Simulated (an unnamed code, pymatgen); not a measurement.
**What does BaAgS2 look like in a diffractometer?**

Space group Cmcm (no. 63), a = 4.4246 Å, b = 20.5898 Å, c = 4.9833 Å.

| site | atom | x | y | z |
| --- | --- | --- | --- | --- |
| 4c | Ba | 1/2 | 0.8336 | 3/4 |
| 4c | Ag | 1/2 | 0.5630 | 3/4 |
| 4c | S | 0 | 0.9451 | 3/4 |
| 4c | S | 1/2 | 0.6814 | 3/4 |

The structure is made up (other elements in a known structure type) and was relaxed with DFT (PBE) in that symmetry; it need not be stable.

Q: Which lines appear with Mo Kα1 X-rays, λ = 0.7093 Å between 1° and 25°, and how strong are they (the 25 strongest lines; isotropic B of 0.34 Å² (Ba), 0.41 Å² (Ag) and 0.54 Å² (S))?

| 2θ (°) | d (Å) | I | hkl |
| --- | --- | --- | --- |
| 7.901 | 5.1474 | 10.4 | 040 |
| 9.405 | 4.3259 | 23.8 | 110 |
| 10.945 | 3.7188 | 54.7 | 130 |
| 11.369 | 3.5804 | 49.8 | 041 |
| 11.864 | 3.4316 | 3.6 | 060 |
| 12.465 | 3.2668 | 100.0 | 111 |
| 13.513 | 3.0144 | 9.8 | 150 |
| 13.668 | 2.9804 | 11.4 | 131 |
| 14.417 | 2.8263 | 5.1 | 061 |
| 15.806 | 2.5793 | 6.6 | 151 |
| 15.841 | 2.5737 | 24.5 | 080 |
| 16.366 | 2.4917 | 37.7 | 002 |
| 16.649 | 2.4495 | 30.2 | 170 |
| 17.844 | 2.2868 | 9.0 | 081 |
| 18.449 | 2.2123 | 26.8 | 200 |
| 18.568 | 2.1983 | 30.0 | 171 |
| 18.908 | 2.1591 | 6.8 | 112 |
| 19.730 | 2.0700 | 23.8 | 132 |
| 19.837 | 2.0590 | 6.0 | 0 10 0 |
| 21.283 | 1.9205 | 5.8 | 152 |
| 21.724 | 1.8820 | 19.1 | 241 |
| 22.853 | 1.7902 | 16.6 | 082 |
| 23.428 | 1.7468 | 22.1 | 172 |
| 24.408 | 1.6777 | 13.5 | 280 |
| 24.758 | 1.6543 | 22.0 | 202 |

The strongest lines are 111 at 12.46°, 130 at 10.95° and 041 at 11.37°. Calculated with pymatgen: kinematic powder X-ray diffraction, neutral independent atoms without anomalous dispersion, Lorentz-polarisation factor of an unpolarised beam without monochromator.

Intensity goes as |F|² × multiplicity × Lorentz-polarisation factor, with F = Σ f exp(−B s²) × Σ exp 2πi(hx + ky + lz) over the elements, s = sin θ/λ (f in electrons):

| hkl | s (Å⁻¹) | Ba: f·T × phase sum | Ag: f·T × phase sum | S: f·T × phase sum | abs F | m | LP | I |
| --- | --- | --- | --- | --- | --- | --- | --- | --- |
| 111 | 0.153 | 47.31 × (3.46) | 40.60 × (1.54) | 12.33 × (2.28) | 254.5 | 8 | 166.7 | 100.0 |
| 130 | 0.134 | 48.60 × (4.00) | 41.76 × (1.49) | 12.95 × (-1.80) | 233.4 | 4 | 216.9 | 54.7 |
| 060 | 0.146 | 47.82 × (4.00) | 41.06 × (-2.89) | 12.57 × (1.48) | 91.5 | 2 | 184.3 | 3.6 |

For 111, |F| is 57 % of what all atoms in phase would give; for 060 it is 20 %.

Run times and hardware (BaAgS2), all on 4 threads of Arm Neoverse V2, shared host:

| program | run | level | atoms | k-mesh | cutoff | wall time |
| --- | --- | --- | --- | --- | --- | --- |
| pymatgen | X-ray powder pattern | – | – | – | – | 1.2 s |
| unnamed code | cell relaxation | PBE | 8 | 6×6×6 | 420 eV | 45 s |

[A formula made up here can match a known compound.]
